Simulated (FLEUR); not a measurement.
# 1 ML Fe on W(001), 2 substrate layers: a list in the functional, part 4 of 5

Aim: see how far the moments and order energies of 1 ML Fe on W(001), 2 substrate layers move with the functional, and what each set costs.

FLEUR MaX-R8.1; several functionals; all-electron FLAPW film, Dirac cores, scalar-relativistic bands.

So far, largest spin moment in the muffin-tin sphere (μB): step 2 (rung 1 (LDA (VWN)), start ferro +, LDA LAPW, FLEUR) 2.41; step 6 (rung 3 (PBEsol), start ferro +, PBEsol LAPW, FLEUR) 2.53; step 7 (rung 3 (PBEsol), start antiferro q=(1/2,1/2,0) +-, PBEsol LAPW, FLEUR) 2.78; step 8 (rung 4 (revPBE), start ferro +, revPBE LAPW, FLEUR) 2.58; step 9 (rung 4 (revPBE), start antiferro q=(1/2,1/2,0) +-, revPBE LAPW, FLEUR) 2.82.

### Step 10. Set 5 (Wu-Cohen GGA), start ferro +

Level of this step: Wu-Cohen GGA; all-electron FLAPW film, Dirac cores, scalar-relativistic bands (FLEUR).

The k list default-1 (kpts.xml, not shown) is a Γ-centred 8×8×1 mesh.

inp.xml

```
<?xml version="1.0" encoding="UTF-8" standalone="no"?>
<fleurInput fleurInputVersion="0.39">
   <comment>
      FeW2
   </comment>
   <calculationSetup>
      <cutoffs Kmax="3.6" Gmax="10.8" GmaxXC="10.8" numbands="0"/>
      <scfLoop itmax="120" minDistance="0.00002" maxIterBroyd="15" imix="Anderson" alpha="0.03" precondParam="0.0" spinf="2.0" sdNocoIR="T"/>
      <coreElectrons ctail="T" frcor="F" kcrel="0" coretail_lmax="0"/>
      <xcFunctional name="wc" relativisticCorrections="F"/>
      <magnetism jspins="2"/>
      <soc l_soc="F" theta="0.0" phi="0.0" spav="F"/>
      <expertModes spex="0" secvar="F"/>
      <geometryOptimization l_f="F" forcealpha="1.0" forcemix="BFGS" epsdisp="0.00001" epsforce="0.00001"/>
      <ldaU l_linMix="F" mixParam="0.05" spinf="1.0"/>
   </calculationSetup>
   <cell>
      <bzIntegration valenceElectrons="44.0" mode="hist" fermiSmearingEnergy="0.00183747">
         <kPointListSelection listName="default-1"/>
         <xi:include xmlns:xi="http://www.w3.org/2001/XInclude" href="kpts.xml"> </xi:include>
      </bzIntegration>
      <xi:include xmlns:xi="http://www.w3.org/2001/XInclude" href="sym.xml"> </xi:include>
      <filmLattice scale="1.0" dVac="11.12" dTilda="13.62">
         <bravaisMatrixFilm>
            <row-1>    5.9803973692603734     0.0000000000000000</row-1>
            <row-2>    0.0000000000000000     5.9803973692603734</row-2>
         </bravaisMatrixFilm>
         <vacuumEnergyParameters vacuum="1" spinUp="-.25" spinDown="-.25"/>
         <vacuumEnergyParameters vacuum="2" spinUp="-.25" spinDown="-.25"/>
      </filmLattice>
   </cell>
   <atomSpecies>
      <species name="Tungsten (W)" element="W" atomicNumber="74">
         <mtSphere radius="2.36" gridPoints="781" logIncrement="0.017"/>
         <atomicCutoffs lmax="8" lnonsphr="6"/>
         <electronConfig flipSpins="F">
            <coreConfig>(1s1/2) (2s1/2) (2p1/2) (2p3/2) (3s1/2) (3p1/2) (3p3/2) (4s1/2) (3d3/2) (3d5/2) (4p1/2) (4p3/2) (4d3/2) (4d5/2) (4f5/2) (4f7/2)</coreConfig>
            <valenceConfig>(5s1/2) (5p1/2) (5p3/2) (6s1/2) (5d3/2) (5d5/2)</valenceConfig>
            <stateOccupation state="(5d3/2)" spinUp="0.800000" spinDown="0.800000"/>
            <stateOccupation state="(5d5/2)" spinUp="1.200000" spinDown="1.200000"/>
         </electronConfig>
         <energyParameters s="6" p="6" d="5" f="5"/>
         <lo type="SCLO" l="0" n="5" eDeriv="0"/>
         <lo type="SCLO" l="1" n="5" eDeriv="0"/>
      </species>
      <species name="Iron (Fe) 2.800" element="Fe" atomicNumber="26">
         <mtSphere radius="2.36" gridPoints="781" logIncrement="0.016"/>
         <atomicCutoffs lmax="8" lnonsphr="6"/>
         <electronConfig flipSpins="F">
            <coreConfig>(1s1/2) (2s1/2) (2p1/2) (2p3/2)</coreConfig>
            <valenceConfig>(3s1/2) (3p1/2) (3p3/2) (4s1/2) (3d3/2) (3d5/2)</valenceConfig>
            <stateOccupation state="(3d3/2)" spinUp="1.4" spinDown="1.0"/>
            <stateOccupation state="(3d5/2)" spinUp="3.0" spinDown="0.6"/>
         </electronConfig>
         <energyParameters s="4" p="4" d="3" f="4"/>
         <lo type="SCLO" l="0" n="3" eDeriv="0"/>
         <lo type="SCLO" l="1" n="3" eDeriv="0"/>
      </species>
   </atomSpecies>
   <atomGroups>
      <atomGroup species="Tungsten (W)">
         <filmPos label="                   1">.0000000000 .0000000000 -2.8012962318</filmPos>
         <force calculate="T" relaxXYZ="TTT"/>
      </atomGroup>
      <atomGroup species="Tungsten (W)">
         <filmPos label="                   2">1.000/2.000 1.000/2.000 .1888903342</filmPos>
         <force calculate="T" relaxXYZ="TTT"/>
      </atomGroup>
      <atomGroup species="Iron (Fe) 2.800">
         <filmPos label="                   3">.0000000000 .0000000000 2.8012962318</filmPos>
         <force calculate="T" relaxXYZ="TTT"/>
      </atomGroup>
   </atomGroups>
   <output dos="F" band="F" slice="F">
      <bandDOS minEnergy="-.5*Htr" maxEnergy="0.5*Htr" sigma="0.015" storeEVData="T"/>
      <plotting iplot="0" polar="F">
         <plot TwoD="T" vec1="  1.0  0.0  0.0" vec2="  0.0  1.0  0.0" vec3="  0.0  0.0  1.0" zero="  0.0  0.0 -0.5" file="plot"/>
      </plotting>
      <moessbauerParams electricFieldGradient="F" isomerShift="F" coreHyperfine="F" valenceHyperfine="F"/>
   </output>
</fleurInput>
```

crystal.txt

```
FeW2
&input film=T cartesian=F /
3.16469000000  0.00000000000  0.00000000000
0.00000000000  3.16469000000  0.00000000000
0.00000000000  0.00000000000  1.00000000000
1.8897261246
1.0 1.0 1.0

3
74 0.00000000000  0.00000000000  -2.80129623184
74 0.50000000000  0.50000000000  0.18889033415
26 0.00000000000  0.00000000000  2.80129623184 : 2.800

&kpt div1=8 div2=8 div3=1 gamma=T /
```

Run with:

```bash
$ OMP_NUM_THREADS=1 inpgen -f crystal.txt > inpgen.log  # inp.xml is then edited as shown
$ OMP_NUM_THREADS=1 mpirun -n 4 fleur_MPI > fleur.log
```

The program printed:

```text
[banner, memory and clock lines left out]
Welcome to FLEUR        (www.flapw.de)
      MaX-Release 8.1          (www.max-centre.eu)

 ========== k-point set info ==========
 Selected k-point list: default-1
 k-point list type: mesh
 0 x 0 x 0
 Number of k points: 16

 [... set-up left out ...]
 Iteration:     1   Distance:      14.67362325 me/bohr^3
 Iteration:     2   Distance:      13.51735240 me/bohr^3
 Iteration:     3   Distance:      12.58112787 me/bohr^3
 Iteration:     4   Distance:      12.31521683 me/bohr^3
 Iteration:     5   Distance:       9.57230740 me/bohr^3
[...]
<sumOfEigenvalues value="   -20624.1275771863">
               <coreElectrons value="-20569.7847703713"/>
               <valenceElectrons value="-54.3428068150"/>
            </sumOfEigenvalues>
         [... left out ...]
            <freeEnergy value="-33602.2821853221"/>
            <extrapolationTo0K value="-33602.2814676719"/>
         </totalEnergy>
         <densityConvergence units="me/bohr^3">
            <chargeDensity spin="1" distance="0.0000069483"/>
            <chargeDensity spin="2" distance="0.0000076166"/>
            <overallChargeDensity distance="0.0000081093"/>
            <spinDensity distance="0.0000121171"/>
         </densityConvergence>
      </iteration>
```

The job ended after 83 s (4 MPI ranks of Arm Neoverse V2, shared host; peak memory 0.33 GiB; 5.5 min of CPU time).

Read from the output:

```yaml
free_energy: -914364.6793 eV
program_s_band_gap_on_this_mesh_in_a_metal_only_a_level_spacing: 0.06648 eV
magnetization: 2.854 μB
final_state: ferromagnetic, with opposed induced moments
largest_moment: 2.508 μB
```

The largest moment moves by -0.07 μB from set 4, at 0.85 times its CPU time.

### Step 11. Set 5 (Wu-Cohen GGA), start antiferro q=(1/2,1/2,0) +-

The k list default-1 (kpts.xml, not shown) is a Γ-centred 4×8×1 mesh.

inp.xml, as its differences from that of step 10:

```diff
@@ -17,3 +17,3 @@
    <cell>
-      <bzIntegration valenceElectrons="44.0" mode="hist" fermiSmearingEnergy="0.00183747">
+      <bzIntegration valenceElectrons="88.0" mode="hist" fermiSmearingEnergy="0.00183747">
          <kPointListSelection listName="default-1"/>
@@ -24,4 +24,4 @@
          <bravaisMatrixFilm>
-            <row-1>    5.9803973692603734     0.0000000000000000</row-1>
-            <row-2>    0.0000000000000000     5.9803973692603734</row-2>
+            <row-1>   11.9607947385207467     0.0000000000000000</row-1>
+            <row-2>    5.9803973692603734     5.9803973692603734</row-2>
          </bravaisMatrixFilm>
@@ -58,2 +58,15 @@
       </species>
+      <species name="Iron (Fe) -2.800" element="Fe" atomicNumber="26">
+         <mtSphere radius="2.36" gridPoints="781" logIncrement="0.016"/>
+         <atomicCutoffs lmax="8" lnonsphr="6"/>
+         <electronConfig flipSpins="F">
+            <coreConfig>(1s1/2) (2s1/2) (2p1/2) (2p3/2)</coreConfig>
+            <valenceConfig>(3s1/2) (3p1/2) (3p3/2) (4s1/2) (3d3/2) (3d5/2)</valenceConfig>
+            <stateOccupation state="(3d3/2)" spinUp="1.0" spinDown="1.4"/>
+            <stateOccupation state="(3d5/2)" spinUp="0.6" spinDown="3.0"/>
+         </electronConfig>
+         <energyParameters s="4" p="4" d="3" f="4"/>
+         <lo type="SCLO" l="0" n="3" eDeriv="0"/>
+         <lo type="SCLO" l="1" n="3" eDeriv="0"/>
+      </species>
    </atomSpecies>
@@ -65,3 +78,8 @@
       <atomGroup species="Tungsten (W)">
-         <filmPos label="                   2">1.000/2.000 1.000/2.000 .1888903342</filmPos>
+         <filmPos label="                   2">1.000/2.000 .0000000000 -2.8012962318</filmPos>
+         <force calculate="T" relaxXYZ="TTT"/>
+      </atomGroup>
+      <atomGroup species="Tungsten (W)">
+         <filmPos label="                   3">.0000000000 1.000/2.000 .1888903342</filmPos>
+         <filmPos label="                   4">1.000/2.000 1.000/2.000 .1888903342</filmPos>
          <force calculate="T" relaxXYZ="TTT"/>
@@ -69,3 +87,7 @@
       <atomGroup species="Iron (Fe) 2.800">
-         <filmPos label="                   3">.0000000000 .0000000000 2.8012962318</filmPos>
+         <filmPos label="                   5">.0000000000 .0000000000 2.8012962318</filmPos>
+         <force calculate="T" relaxXYZ="TTT"/>
+      </atomGroup>
+      <atomGroup species="Iron (Fe) -2.800">
+         <filmPos label="                   6">1.000/2.000 .0000000000 2.8012962318</filmPos>
          <force calculate="T" relaxXYZ="TTT"/>
```

crystal.txt

```
FeW2
&input film=T cartesian=F /
6.32938000000  0.00000000000  0.00000000000
3.16469000000  3.16469000000  0.00000000000
0.00000000000  0.00000000000  1.00000000000
1.8897261246
1.0 1.0 1.0

6
74 0.00000000000  0.00000000000  -2.80129623184
74 0.50000000000  0.00000000000  -2.80129623184
74 0.00000000000  0.50000000000  0.18889033415
74 0.50000000000  0.50000000000  0.18889033415
26 0.00000000000  0.00000000000  2.80129623184 : 2.800
26 0.50000000000  0.00000000000  2.80129623184 : -2.800

&kpt div1=4 div2=8 div3=1 gamma=T /
```

The program printed:

```text
[banner, memory and clock lines left out]
Welcome to FLEUR        (www.flapw.de)
      MaX-Release 8.1          (www.max-centre.eu)

 ========== k-point set info ==========
 Selected k-point list: default-1
 k-point list type: mesh
 0 x 0 x 0
 Number of k points: 16

 [... set-up left out ...]
 Iteration:     1   Distance:      14.46981582 me/bohr^3
 Iteration:     2   Distance:      13.48862424 me/bohr^3
 Iteration:     3   Distance:      12.55663111 me/bohr^3
 Iteration:     4   Distance:      10.73762661 me/bohr^3
 Iteration:     5   Distance:       7.64128668 me/bohr^3
[...]
<sumOfEigenvalues value="   -41247.7910616394">
               <coreElectrons value="-41139.1209652785"/>
               <valenceElectrons value="-108.6700963609"/>
            </sumOfEigenvalues>
         [... left out ...]
            <freeEnergy value="-67204.5759895347"/>
            <extrapolationTo0K value="-67204.5748459430"/>
         </totalEnergy>
         <densityConvergence units="me/bohr^3">
            <chargeDensity spin="1" distance="0.0000101597"/>
            <chargeDensity spin="2" distance="0.0000090710"/>
            <overallChargeDensity distance="0.0000104015"/>
            <spinDensity distance="0.0000162116"/>
         </densityConvergence>
      </iteration>
```

It took 5.4 min on 4 MPI ranks; peak memory 0.68 GiB; 22 min of CPU time.

Numbers from this step:

* free energy: -1828729.6747 eV
* program's band gap on this mesh (in a metal only a level spacing): 0 eV
* magnetization: 0 μB
* final state: antiferromagnetic
* largest moment: 2.759 μB

This start lies -158.1 meV a seeded atom from the first, a change of +5.4 meV since set 4; its largest moment is 2.76 μB.

### Step 12. Set 6 (PW91), start ferro +

The k list default-1 (kpts.xml, not shown) is a Γ-centred 8×8×1 mesh.

inp.xml, as its differences from that of step 11:

```diff
@@ -9,3 +9,3 @@
       <coreElectrons ctail="T" frcor="F" kcrel="0" coretail_lmax="0"/>
-      <xcFunctional name="wc" relativisticCorrections="F"/>
+      <xcFunctional name="pw91" relativisticCorrections="F"/>
       <magnetism jspins="2"/>
@@ -17,3 +17,3 @@
    <cell>
-      <bzIntegration valenceElectrons="88.0" mode="hist" fermiSmearingEnergy="0.00183747">
+      <bzIntegration valenceElectrons="44.0" mode="hist" fermiSmearingEnergy="0.00183747">
          <kPointListSelection listName="default-1"/>
@@ -24,4 +24,4 @@
          <bravaisMatrixFilm>
-            <row-1>   11.9607947385207467     0.0000000000000000</row-1>
-            <row-2>    5.9803973692603734     5.9803973692603734</row-2>
+            <row-1>    5.9803973692603734     0.0000000000000000</row-1>
+            <row-2>    0.0000000000000000     5.9803973692603734</row-2>
          </bravaisMatrixFilm>
@@ -58,15 +58,2 @@
       </species>
-      <species name="Iron (Fe) -2.800" element="Fe" atomicNumber="26">
-         <mtSphere radius="2.36" gridPoints="781" logIncrement="0.016"/>
-         <atomicCutoffs lmax="8" lnonsphr="6"/>
-         <electronConfig flipSpins="F">
-            <coreConfig>(1s1/2) (2s1/2) (2p1/2) (2p3/2)</coreConfig>
-            <valenceConfig>(3s1/2) (3p1/2) (3p3/2) (4s1/2) (3d3/2) (3d5/2)</valenceConfig>
-            <stateOccupation state="(3d3/2)" spinUp="1.0" spinDown="1.4"/>
-            <stateOccupation state="(3d5/2)" spinUp="0.6" spinDown="3.0"/>
-         </electronConfig>
-         <energyParameters s="4" p="4" d="3" f="4"/>
-         <lo type="SCLO" l="0" n="3" eDeriv="0"/>
-         <lo type="SCLO" l="1" n="3" eDeriv="0"/>
-      </species>
    </atomSpecies>
@@ -78,8 +65,3 @@
       <atomGroup species="Tungsten (W)">
-         <filmPos label="                   2">1.000/2.000 .0000000000 -2.8012962318</filmPos>
-         <force calculate="T" relaxXYZ="TTT"/>
-      </atomGroup>
-      <atomGroup species="Tungsten (W)">
-         <filmPos label="                   3">.0000000000 1.000/2.000 .1888903342</filmPos>
-         <filmPos label="                   4">1.000/2.000 1.000/2.000 .1888903342</filmPos>
+         <filmPos label="                   2">1.000/2.000 1.000/2.000 .1888903342</filmPos>
          <force calculate="T" relaxXYZ="TTT"/>
@@ -87,7 +69,3 @@
       <atomGroup species="Iron (Fe) 2.800">
-         <filmPos label="                   5">.0000000000 .0000000000 2.8012962318</filmPos>
-         <force calculate="T" relaxXYZ="TTT"/>
-      </atomGroup>
-      <atomGroup species="Iron (Fe) -2.800">
-         <filmPos label="                   6">1.000/2.000 .0000000000 2.8012962318</filmPos>
+         <filmPos label="                   3">.0000000000 .0000000000 2.8012962318</filmPos>
          <force calculate="T" relaxXYZ="TTT"/>
```

crystal.txt

```
FeW2
&input film=T cartesian=F /
3.16469000000  0.00000000000  0.00000000000
0.00000000000  3.16469000000  0.00000000000
0.00000000000  0.00000000000  1.00000000000
1.8897261246
1.0 1.0 1.0

3
74 0.00000000000  0.00000000000  -2.80129623184
74 0.50000000000  0.50000000000  0.18889033415
26 0.00000000000  0.00000000000  2.80129623184 : 2.800

&kpt div1=8 div2=8 div3=1 gamma=T /
```

The program printed:

```text
[banner, memory and clock lines left out]
Welcome to FLEUR        (www.flapw.de)
      MaX-Release 8.1          (www.max-centre.eu)

 ========== k-point set info ==========
 Selected k-point list: default-1
 k-point list type: mesh
 0 x 0 x 0
 Number of k points: 16

 [... set-up left out ...]
 Iteration:     1   Distance:      14.41352560 me/bohr^3
 Iteration:     2   Distance:      13.23302658 me/bohr^3
 Iteration:     3   Distance:      12.27790207 me/bohr^3
 Iteration:     4   Distance:      11.85768560 me/bohr^3
 Iteration:     5   Distance:       9.56206074 me/bohr^3
[...]
<sumOfEigenvalues value="   -20627.6635885655">
               <coreElectrons value="-20573.3037814250"/>
               <valenceElectrons value="-54.3598071405"/>
            </sumOfEigenvalues>
         [... left out ...]
            <freeEnergy value="-33608.5383607208"/>
            <extrapolationTo0K value="-33608.5376606574"/>
         </totalEnergy>
         <densityConvergence units="me/bohr^3">
            <chargeDensity spin="1" distance="0.0000107387"/>
            <chargeDensity spin="2" distance="0.0000115156"/>
            <overallChargeDensity distance="0.0000116387"/>
            <spinDensity distance="0.0000189842"/>
         </densityConvergence>
      </iteration>
```

The job ended after 82 s (4 MPI ranks; peak memory 0.33 GiB).

This step gave:

- free energy: -914534.9185 eV
- program's band gap on this mesh (in a metal only a level spacing): 0.08341 eV
- magnetization: 2.873 μB
- final state: ferromagnetic, with opposed induced moments
- largest moment: 2.516 μB

The largest moment moves by +0.01 μB from set 5, at 0.99 times its CPU time.

(Continued in part 5 of 5.)

[Logs and program files are shortened in this print: banners, set-up blocks, solver, clock and traceback lines can be left out without a mark of their own.]

[Logs are printed without paths, hosts, clocks, repeated set-up lines and the standing remarks that a program may print on its own settings, such as how far it seeks lower states.]

[Hosts, paths, dates, database ids (printed as entryN), source tags and the programs' standing remarks are cut or masked in the printed files.]

[Where a cell is said to come from a database of computed structures, the database is the Materials Project.]
